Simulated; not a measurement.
# Current against voltage: C3, between Au atomic chains, part 2 of 3

Aim: the current at finite bias, with the potential solved under it.

DFT PBE, plane waves, PAW; relaxation of a junction, electrodes held but for their tips (the session's first sound run).

So far. Step 2 (Relaxation of the scattering region): The largest force component on a free atom ends at 0.001 eV/Å, under the limit of 0.07. The apex atoms end 6.36 Å apart, and their nearest bridge atoms lie at 1.89 Å (Au–C) and 1.89 Å (Au–C).

### Step 3. The sweep under bias

This step: DFT PBE, plane waves, PAW; current against voltage, self-consistent under bias.

Vacuum beyond both ends lets the two leads hold different Fermi levels, and the density is solved anew at each bias. Each lead has 16 atoms, since a wire screens slowly.

input.yaml

```yaml
crystal:
  lattice:
    - [6.0, 0.0, 0.0]
    - [0.0, 6.0, 0.0]
    - [0.0, 0.0, 98.5432]
  atoms:
    - { symbol: Au, position: [0.5, 0.5, 0.0] }
    - { symbol: Au, position: [0.5, 0.5, 0.026384367] }
    - { symbol: Au, position: [0.5, 0.5, 0.052768735] }
    - { symbol: Au, position: [0.5, 0.5, 0.079153102] }
    - { symbol: Au, position: [0.5, 0.5, 0.10553747] }
    - { symbol: Au, position: [0.5, 0.5, 0.131921837] }
    - { symbol: Au, position: [0.5, 0.5, 0.158306205] }
    - { symbol: Au, position: [0.5, 0.5, 0.184690572] }
    - { symbol: Au, position: [0.5, 0.5, 0.21107494] }
    - { symbol: Au, position: [0.5, 0.5, 0.237459307] }
    - { symbol: Au, position: [0.5, 0.5, 0.263843675] }
    - { symbol: Au, position: [0.5, 0.5, 0.290228042] }
    - { symbol: Au, position: [0.5, 0.5, 0.31661241] }
    - { symbol: Au, position: [0.5, 0.5, 0.342996777] }
    - { symbol: Au, position: [0.5, 0.5, 0.3707373085] }
    - { symbol: Au, position: [0.5, 0.5, 0.3966740148] }
    - { symbol: C, position: [0.5, 0.5, 0.4158648775] }
    - { symbol: C, position: [0.5, 0.5, 0.4289651645] }
    - { symbol: C, position: [0.5, 0.5, 0.4420654516] }
    - { symbol: Au, position: [0.5, 0.5, 0.4612563143] }
    - { symbol: Au, position: [0.5, 0.5, 0.4871930206] }
    - { symbol: Au, position: [0.5, 0.5, 0.514933552] }
    - { symbol: Au, position: [0.5, 0.5, 0.541317919] }
    - { symbol: Au, position: [0.5, 0.5, 0.567702287] }
    - { symbol: Au, position: [0.5, 0.5, 0.594086654] }
    - { symbol: Au, position: [0.5, 0.5, 0.620471022] }
    - { symbol: Au, position: [0.5, 0.5, 0.646855389] }
    - { symbol: Au, position: [0.5, 0.5, 0.673239757] }
    - { symbol: Au, position: [0.5, 0.5, 0.699624124] }
    - { symbol: Au, position: [0.5, 0.5, 0.726008492] }
    - { symbol: Au, position: [0.5, 0.5, 0.752392859] }
    - { symbol: Au, position: [0.5, 0.5, 0.778777227] }
    - { symbol: Au, position: [0.5, 0.5, 0.805161594] }
    - { symbol: Au, position: [0.5, 0.5, 0.831545962] }
    - { symbol: Au, position: [0.5, 0.5, 0.857930329] }
kpoints:
  mp_grid: { grid: [1, 1, 1] }
scf:
  occupations: { method: fermi_dirac, width: 0.1 }
hamiltonian:
  xc: pbe
output:
  current_voltage:
    leads: [[9, 10], [24, 25]]
    bias: [0.3, 0.6, 1.0, 1.5]
    electrode_ends: [15, 19]
    kmesh: [1, 1]
  write_potential: true
  write_density: true
  volumetric_format: npy
basis:
  ecutwfc: "340 eV"
```

The run is started by

```bash
$ dft run input.yaml --threads 4 --pin off --max-ram 16384MiB --backend cpu --events-out ev --progress --plain --runs-dir out
```

Numbers of over 12 decimals in the logs are rounded to 6 here.

What it wrote:

```text
[...]
Crystal: 35 atoms, lattice volume = 3547.555 Å³
Basis set: ecut = 340 eV, 50293 PW (Γ)
Bands: 372, of which v1, the nominal top of the filled ones, is band 310 counted from 1 (309 counted from 0)
Symmetry: 16 space group operations
[...]
k-points: 1
[...]
SCF iter   1: F=—  HF=-421482.823892 eV  |F-HF|=—  |Δ(HF+E_count)|=         —  Δρ=3.64e-3  dr2=6.24e0  ethr=1.77e-3  ⟨swp⟩=7.0  Hψ=1557  notcnv=0  defer=3
[...]
SCF iter  16: F=-421482.609758 eV  HF=-421482.609758 eV  |F-HF|=3.30e-8  |Δ(HF+E_count)|=   4.61e-8  Δρ=7.35e-7  dr2=4.77e-8  ethr=1.61e-11  ⟨swp⟩=16.0  Hψ=2214  notcnv=0
SCF 1 converged in 16 iterations: F = -421482.609758 eV  dr2 = 4.77e-8
[...]
bias +0 V, iteration  1: dr2 1.74e2 eV, mean Fermi level -2.0432 eV
bias +0 V, iteration  2: dr2 2.04e1 eV, mean Fermi level -2.2110 eV
bias +0 V, iteration  3: dr2 9.46e1 eV, mean Fermi level -2.2136 eV
bias +0 V, iteration  4: dr2 4.73e0 eV, mean Fermi level -2.2067 eV
bias +0 V, iteration  5: dr2 2.38e0 eV, mean Fermi level -2.2142 eV
bias +0 V, iteration  6: dr2 5.16e-1 eV, mean Fermi level -2.2040 eV
bias +0 V, iteration  7: dr2 2.42e-1 eV, mean Fermi level -2.1879 eV
bias +0 V, iteration  8: dr2 2.97e-1 eV, mean Fermi level -2.1800 eV
bias +0 V, iteration  9: dr2 1.18e-1 eV, mean Fermi level -2.1859 eV
bias +0 V, iteration 10: dr2 7.10e-2 eV, mean Fermi level -2.1859 eV
bias +0 V, iteration 11: dr2 3.87e-2 eV, mean Fermi level -2.1780 eV
bias +0 V, iteration 12: dr2 1.12e-2 eV, mean Fermi level -2.1783 eV
bias +0 V, iteration 13: dr2 2.00e-3 eV, mean Fermi level -2.1771 eV
bias +0 V, iteration 14: dr2 3.27e-3 eV, mean Fermi level -2.1778 eV
bias +0 V, iteration 15: dr2 1.33e-3 eV, mean Fermi level -2.1783 eV
bias +0 V, iteration 16: dr2 4.06e-4 eV, mean Fermi level -2.1781 eV
bias +0 V, iteration 17: dr2 2.69e-4 eV, mean Fermi level -2.1779 eV
bias +0 V, iteration 18: dr2 3.85e-4 eV, mean Fermi level -2.1779 eV
bias +0 V, iteration 19: dr2 1.77e-4 eV, mean Fermi level -2.1780 eV
bias +0 V, iteration 20: dr2 3.53e-4 eV, mean Fermi level -2.1779 eV
bias +0 V, iteration 21: dr2 1.50e-4 eV, mean Fermi level -2.1779 eV
bias +0 V, iteration 22: dr2 2.76e-5 eV, mean Fermi level -2.1778 eV
bias +0 V, iteration 23: dr2 4.53e-5 eV, mean Fermi level -2.1777 eV
bias +0 V, iteration 24: dr2 3.28e-5 eV, mean Fermi level -2.1776 eV
bias +0 V, iteration 25: dr2 1.22e-5 eV, mean Fermi level -2.1776 eV
bias +0 V, iteration 26: dr2 1.59e-5 eV, mean Fermi level -2.1776 eV
bias +0 V, iteration 27: dr2 4.32e-6 eV, mean Fermi level -2.1776 eV
bias +0 V, iteration 28: dr2 1.36e-6 eV, mean Fermi level -2.1776 eV
bias +0 V, iteration 29: dr2 8.86e-7 eV, mean Fermi level -2.1776 eV
bias +0 V, iteration 30: dr2 1.05e-6 eV, mean Fermi level -2.1776 eV
bias +0 V, iteration 31: dr2 7.00e-7 eV, mean Fermi level -2.1776 eV
bias +0 V, iteration 32: dr2 5.67e-7 eV, mean Fermi level -2.1776 eV
bias +0 V, iteration 33: dr2 6.57e-7 eV, mean Fermi level -2.1776 eV
bias +0 V, iteration 34: dr2 1.43e-7 eV, mean Fermi level -2.1776 eV
bias +0 V, iteration 35: dr2 5.44e-8 eV, mean Fermi level -2.1776 eV
bias +0.3 V, iteration  1: dr2 1.61e2 eV, mean Fermi level -2.0980 eV
bias +0.3 V, iteration  2: dr2 1.41e1 eV, mean Fermi level -2.1472 eV
bias +0.3 V, iteration  3: dr2 1.32e1 eV, mean Fermi level -2.1564 eV
bias +0.3 V, iteration  4: dr2 1.08e1 eV, mean Fermi level -2.1702 eV
bias +0.3 V, iteration  5: dr2 2.70e0 eV, mean Fermi level -2.1806 eV
bias +0.3 V, iteration  6: dr2 1.56e0 eV, mean Fermi level -2.1902 eV
bias +0.3 V, iteration  7: dr2 2.31e-1 eV, mean Fermi level -2.1929 eV
bias +0.3 V, iteration  8: dr2 1.15e-1 eV, mean Fermi level -2.1865 eV
bias +0.3 V, iteration  9: dr2 8.26e-2 eV, mean Fermi level -2.1812 eV
bias +0.3 V, iteration 10: dr2 6.24e-2 eV, mean Fermi level -2.1792 eV
bias +0.3 V, iteration 11: dr2 2.25e-2 eV, mean Fermi level -2.1815 eV
bias +0.3 V, iteration 12: dr2 8.52e-3 eV, mean Fermi level -2.1802 eV
bias +0.3 V, iteration 13: dr2 1.09e-2 eV, mean Fermi level -2.1795 eV
bias +0.3 V, iteration 14: dr2 6.72e-3 eV, mean Fermi level -2.1805 eV
bias +0.3 V, iteration 15: dr2 2.71e-3 eV, mean Fermi level -2.1804 eV
bias +0.3 V, iteration 16: dr2 6.17e-4 eV, mean Fermi level -2.1801 eV
bias +0.3 V, iteration 17: dr2 2.01e-4 eV, mean Fermi level -2.1800 eV
bias +0.3 V, iteration 18: dr2 2.36e-4 eV, mean Fermi level -2.1800 eV
bias +0.3 V, iteration 19: dr2 6.07e-5 eV, mean Fermi level -2.1801 eV
bias +0.3 V, iteration 20: dr2 6.02e-5 eV, mean Fermi level -2.1802 eV
bias +0.3 V, iteration 21: dr2 5.05e-5 eV, mean Fermi level -2.1802 eV
bias +0.3 V, iteration 22: dr2 2.20e-5 eV, mean Fermi level -2.1802 eV
bias +0.3 V, iteration 23: dr2 8.16e-6 eV, mean Fermi level -2.1802 eV
bias +0.3 V, iteration 24: dr2 3.79e-6 eV, mean Fermi level -2.1801 eV
bias +0.3 V, iteration 25: dr2 2.59e-6 eV, mean Fermi level -2.1801 eV
bias +0.3 V, iteration 26: dr2 2.25e-6 eV, mean Fermi level -2.1801 eV
bias +0.3 V, iteration 27: dr2 9.34e-7 eV, mean Fermi level -2.1801 eV
bias +0.3 V, iteration 28: dr2 1.15e-6 eV, mean Fermi level -2.1802 eV
bias +0.3 V, iteration 29: dr2 7.46e-7 eV, mean Fermi level -2.1802 eV
bias +0.3 V, iteration 30: dr2 2.32e-7 eV, mean Fermi level -2.1802 eV
bias +0.3 V, iteration 31: dr2 1.29e-7 eV, mean Fermi level -2.1802 eV
bias +0.3 V, iteration 32: dr2 2.12e-7 eV, mean Fermi level -2.1802 eV
bias +0.3 V, iteration 33: dr2 1.56e-7 eV, mean Fermi level -2.1802 eV
bias +0.3 V, iteration 34: dr2 9.40e-8 eV, mean Fermi level -2.1802 eV
bias +0.6 V, iteration  1: dr2 1.52e0 eV, mean Fermi level -2.1880 eV
bias +0.6 V, iteration  2: dr2 7.21e-1 eV, mean Fermi level -2.1924 eV
bias +0.6 V, iteration  3: dr2 4.04e-1 eV, mean Fermi level -2.1837 eV
bias +0.6 V, iteration  4: dr2 2.03e-2 eV, mean Fermi level -2.1867 eV
bias +0.6 V, iteration  5: dr2 4.26e-3 eV, mean Fermi level -2.1869 eV
bias +0.6 V, iteration  6: dr2 2.51e-3 eV, mean Fermi level -2.1871 eV
bias +0.6 V, iteration  7: dr2 1.17e-3 eV, mean Fermi level -2.1871 eV
bias +0.6 V, iteration  8: dr2 5.50e-4 eV, mean Fermi level -2.1871 eV
bias +0.6 V, iteration  9: dr2 5.25e-4 eV, mean Fermi level -2.1873 eV
bias +0.6 V, iteration 10: dr2 2.27e-4 eV, mean Fermi level -2.1874 eV
bias +0.6 V, iteration 11: dr2 8.31e-5 eV, mean Fermi level -2.1874 eV
bias +0.6 V, iteration 12: dr2 4.08e-5 eV, mean Fermi level -2.1874 eV
bias +0.6 V, iteration 13: dr2 3.10e-5 eV, mean Fermi level -2.1875 eV
bias +0.6 V, iteration 14: dr2 3.44e-5 eV, mean Fermi level -2.1875 eV
bias +0.6 V, iteration 15: dr2 5.59e-5 eV, mean Fermi level -2.1875 eV
bias +0.6 V, iteration 16: dr2 1.23e-5 eV, mean Fermi level -2.1875 eV
bias +0.6 V, iteration 17: dr2 1.06e-5 eV, mean Fermi level -2.1875 eV
bias +0.6 V, iteration 18: dr2 9.91e-6 eV, mean Fermi level -2.1875 eV
bias +0.6 V, iteration 19: dr2 1.92e-6 eV, mean Fermi level -2.1875 eV
bias +0.6 V, iteration 20: dr2 6.09e-7 eV, mean Fermi level -2.1875 eV
bias +0.6 V, iteration 21: dr2 2.09e-7 eV, mean Fermi level -2.1875 eV
bias +0.6 V, iteration 22: dr2 2.93e-7 eV, mean Fermi level -2.1875 eV
bias +0.6 V, iteration 23: dr2 2.85e-7 eV, mean Fermi level -2.1875 eV
bias +0.6 V, iteration 24: dr2 6.77e-8 eV, mean Fermi level -2.1875 eV
bias +1 V, iteration  1: dr2 1.64e1 eV, mean Fermi level -2.2128 eV
bias +1 V, iteration  2: dr2 6.88e0 eV, mean Fermi level -2.2185 eV
bias +1 V, iteration  3: dr2 1.35e0 eV, mean Fermi level -2.2112 eV
bias +1 V, iteration  4: dr2 4.69e-1 eV, mean Fermi level -2.2006 eV
bias +1 V, iteration  5: dr2 3.01e-1 eV, mean Fermi level -2.2022 eV
bias +1 V, iteration  6: dr2 1.09e0 eV, mean Fermi level -2.1922 eV
bias +1 V, iteration  7: dr2 2.24e-1 eV, mean Fermi level -2.2016 eV
bias +1 V, iteration  8: dr2 5.92e-2 eV, mean Fermi level -2.2005 eV
bias +1 V, iteration  9: dr2 8.30e-3 eV, mean Fermi level -2.1991 eV
bias +1 V, iteration 10: dr2 2.88e-2 eV, mean Fermi level -2.2002 eV
bias +1 V, iteration 11: dr2 1.15e-2 eV, mean Fermi level -2.1989 eV
bias +1 V, iteration 12: dr2 1.04e-3 eV, mean Fermi level -2.1992 eV
bias +1 V, iteration 13: dr2 4.84e-3 eV, mean Fermi level -2.1999 eV
bias +1 V, iteration 14: dr2 4.43e-4 eV, mean Fermi level -2.1995 eV
bias +1 V, iteration 15: dr2 1.77e-4 eV, mean Fermi level -2.1996 eV
bias +1 V, iteration 16: dr2 2.09e-4 eV, mean Fermi level -2.1996 eV
bias +1 V, iteration 17: dr2 3.16e-4 eV, mean Fermi level -2.1995 eV
bias +1 V, iteration 18: dr2 9.29e-5 eV, mean Fermi level -2.1997 eV
bias +1 V, iteration 19: dr2 8.54e-5 eV, mean Fermi level -2.1997 eV
bias +1 V, iteration 20: dr2 8.42e-5 eV, mean Fermi level -2.1996 eV
bias +1 V, iteration 21: dr2 2.30e-5 eV, mean Fermi level -2.1997 eV
bias +1 V, iteration 22: dr2 9.37e-6 eV, mean Fermi level -2.1997 eV
bias +1 V, iteration 23: dr2 1.65e-5 eV, mean Fermi level -2.1997 eV
bias +1 V, iteration 24: dr2 5.13e-6 eV, mean Fermi level -2.1997 eV
bias +1 V, iteration 25: dr2 7.63e-7 eV, mean Fermi level -2.1997 eV
bias +1 V, iteration 26: dr2 1.08e-6 eV, mean Fermi level -2.1997 eV
bias +1 V, iteration 27: dr2 3.22e-7 eV, mean Fermi level -2.1997 eV
bias +1 V, iteration 28: dr2 9.83e-8 eV, mean Fermi level -2.1997 eV
bias +1.5 V, iteration  1: dr2 2.24e1 eV, mean Fermi level -2.2330 eV
bias +1.5 V, iteration  2: dr2 2.82e1 eV, mean Fermi level -2.2148 eV
bias +1.5 V, iteration  3: dr2 6.33e0 eV, mean Fermi level -2.2289 eV
bias +1.5 V, iteration  4: dr2 1.07e1 eV, mean Fermi level -2.1962 eV
bias +1.5 V, iteration  5: dr2 1.97e0 eV, mean Fermi level -2.2180 eV
bias +1.5 V, iteration  6: dr2 2.13e-2 eV, mean Fermi level -2.2135 eV
bias +1.5 V, iteration  7: dr2 1.15e-1 eV, mean Fermi level -2.2165 eV
bias +1.5 V, iteration  8: dr2 3.09e-2 eV, mean Fermi level -2.2147 eV
bias +1.5 V, iteration  9: dr2 2.83e-1 eV, mean Fermi level -2.2185 eV
bias +1.5 V, iteration 10: dr2 2.40e-2 eV, mean Fermi level -2.2160 eV
bias +1.5 V, iteration 11: dr2 6.70e-2 eV, mean Fermi level -2.2147 eV
bias +1.5 V, iteration 12: dr2 1.13e-2 eV, mean Fermi level -2.2158 eV
bias +1.5 V, iteration 13: dr2 4.20e-2 eV, mean Fermi level -2.2162 eV
bias +1.5 V, iteration 14: dr2 9.75e-3 eV, mean Fermi level -2.2167 eV
bias +1.5 V, iteration 15: dr2 1.49e-2 eV, mean Fermi level -2.2170 eV
bias +1.5 V, iteration 16: dr2 6.97e-3 eV, mean Fermi level -2.2168 eV
bias +1.5 V, iteration 17: dr2 1.01e-3 eV, mean Fermi level -2.2161 eV
bias +1.5 V, iteration 18: dr2 9.34e-4 eV, mean Fermi level -2.2161 eV
bias +1.5 V, iteration 19: dr2 2.22e-3 eV, mean Fermi level -2.2165 eV
bias +1.5 V, iteration 20: dr2 9.55e-4 eV, mean Fermi level -2.2161 eV
bias +1.5 V, iteration 21: dr2 3.37e-4 eV, mean Fermi level -2.2165 eV
bias +1.5 V, iteration 22: dr2 2.14e-4 eV, mean Fermi level -2.2164 eV
bias +1.5 V, iteration 23: dr2 8.25e-4 eV, mean Fermi level -2.2162 eV
bias +1.5 V, iteration 24: dr2 7.17e-5 eV, mean Fermi level -2.2164 eV
bias +1.5 V, iteration 25: dr2 4.34e-5 eV, mean Fermi level -2.2164 eV
bias +1.5 V, iteration 26: dr2 2.56e-5 eV, mean Fermi level -2.2164 eV
bias +1.5 V, iteration 27: dr2 2.79e-5 eV, mean Fermi level -2.2165 eV
bias +1.5 V, iteration 28: dr2 9.51e-6 eV, mean Fermi level -2.2165 eV
bias +1.5 V, iteration 29: dr2 1.83e-6 eV, mean Fermi level -2.2164 eV
bias +1.5 V, iteration 30: dr2 2.86e-6 eV, mean Fermi level -2.2164 eV
bias +1.5 V, iteration 31: dr2 2.08e-6 eV, mean Fermi level -2.2164 eV
bias +1.5 V, iteration 32: dr2 9.79e-7 eV, mean Fermi level -2.2164 eV
bias +1.5 V, iteration 33: dr2 7.91e-7 eV, mean Fermi level -2.2164 eV
bias +1.5 V, iteration 34: dr2 7.84e-7 eV, mean Fermi level -2.2164 eV
bias +1.5 V, iteration 35: dr2 2.60e-6 eV, mean Fermi level -2.2164 eV
bias +1.5 V, iteration 36: dr2 4.57e-7 eV, mean Fermi level -2.2164 eV
bias +1.5 V, iteration 37: dr2 1.82e-7 eV, mean Fermi level -2.2164 eV
bias +1.5 V, iteration 38: dr2 3.77e-8 eV, mean Fermi level -2.2164 eV
transmission: 8 of 68 steps passed
transmission: 16 of 68 steps passed
[...]
transmission: 68 of 68 steps passed
WARN: The output density's exchange-correlation potential varies sharply where the density is thin. Do not read a vacuum level from v_tot or v_xc, or from such a field of the output density. On a cell that repeats whose density bears no net charge and no dipole along the vacuum's axis use v_es (v_loc + v_h of the components); under efield.dipole_correction with no amplitude use v_es + v_field, which holds any externa [...]
SCF converged after 16 iterations
Free energy (F): -421482.609758 eV
[...]
Internal energy: -421481.240208 eV  (E = F + TS)
E sigma→0 (E₀):  -421481.924983 eV
Entropy (-TS):   -1.369550 eV (-39.130 meV/atom)
Fermi energy:    -2.336732 eV
[...]
--- Band table (eV) ---
  k-point 0: bands = [... 306 lower, -2.4841, -2.4841, -2.4822, -2.4822, -2.4131, -2.4023, -2.0453, -2.0327, ... 58 higher]
--- Current–voltage curve ---
  leads      : [9, 10] from 0.00 to 33.80 and [24, 25] from 50.74 to 84.54 Å, reservoirs outside 21.51 and 63.03
  electrodes : end at 39.09 and 45.45 Å
  density    : 410 bands, filled at a thermal energy of 2.585e-2 eV; current at 300 K
  bias (V)   current (A)   every other point   every other energy   edges, levels   drop (V)   electrons moved   misfit (meV)   iterations
        +0      0.0000e0                   -             0.0000e0        0.0000e0     +0.000            0.00e0          367.3   35
      +0.3     2.6594e-7                   -            2.6600e-7      1.8241e-12     +0.302           3.02e-3          368.9   34
[...]
+1     9.3378e-7                   -            9.2851e-7      8.0964e-11     +0.998           1.17e-2          378.0   28
[...]
At 0 V the conductance is 1.0740e-6 S, 2.9833e12 S/m².
```

Wall time 38 min (4 threads of Arm Neoverse V1, shared host); peak memory 5 GiB.

This step gave:

```
conductance at zero bias    : 0.01386 G₀
current at the highest bias : 1.067 μA
largest misfit of the leads : 385.0 meV
```

Cell area 36.000 Å^2. Table of current through one cell by bias:

```
bias (V)  current through one cell (μA)
   0.000                              0
   0.300                          0.266
   0.600                          0.573
   1.000                          0.934
   1.500                           1.07
```

Bias 0 V. Table of transmission and channels at 0 V by energy, zero at the mean Fermi level:

```
energy (eV)  transmission  channels, lower lead  channels, upper lead
     -0.259        0.0346                     4                     4
     -0.233        0.0318                     4                     4
     -0.207        0.0295                     4                     4
     -0.181        0.0275                     3                     3
     -0.155        0.0269                     3                     3
     -0.129        0.0237                     3                     3
     -0.103        0.0246                     3                     3
     -0.078        0.0254                     3                     3
     -0.052        0.0233                     3                     3
     -0.026        0.0125                     1                     1
      0.000        0.0122                     1                     1
      0.026        0.0119                     1                     1
      0.052        0.0115                     1                     1
      0.078        0.0110                     1                     1
      0.103        0.0106                     1                     1
      0.129        0.0101                     1                     1
      0.155       0.00967                     1                     1
      0.181       0.00922                     1                     1
      0.207       0.00880                     1                     1
      0.233       0.00840                     1                     1
      0.259       0.00803                     1                     1
```

Bias 0.6 V. The transmission and channels at 0.6 V by energy, zero at the mean Fermi level:

```
energy (eV)  transmission  channels, lower lead  channels, upper lead
     -0.569        0.0524                     4                     4
     -0.517        0.0506                     4                     4
     -0.465        0.0409                     4                     3
     -0.439        0.0457                     4                     3
     -0.414        0.0341                     4                     3
     -0.362        0.0323                     4                     3
     -0.310        0.0195                     4                     1
     -0.233        0.0216                     4                     1
     -0.181        0.0184                     4                     1
     -0.129        0.0141                     4                     1
     -0.078        0.0113                     4                     1
     -0.026       0.00992                     4                     1
      0.000       0.00956                     4                     1
      0.026       0.00932                     4                     1
      0.078       0.00903                     4                     1
      0.129       0.00888                     3                     1
      0.181       0.00848                     3                     1
      0.233       0.00847                     3                     1
      0.310       0.00818                     1                     1
      0.362       0.00786                     1                     1
      0.414       0.00749                     1                     1
      0.465       0.00711                     1                     1
      0.517       0.00676                     1                     1
      0.569       0.00645                     1                     1
```

(Part 2 of 3 ends here.)

[Logs are printed without paths, hosts, clocks, repeated set-up lines and the standing remarks that a program may print on its own settings, such as how far it seeks lower states.]

[Hosts, paths, dates, database ids (printed as entryN), source tags and the programs' standing remarks are cut or masked in the printed files.]
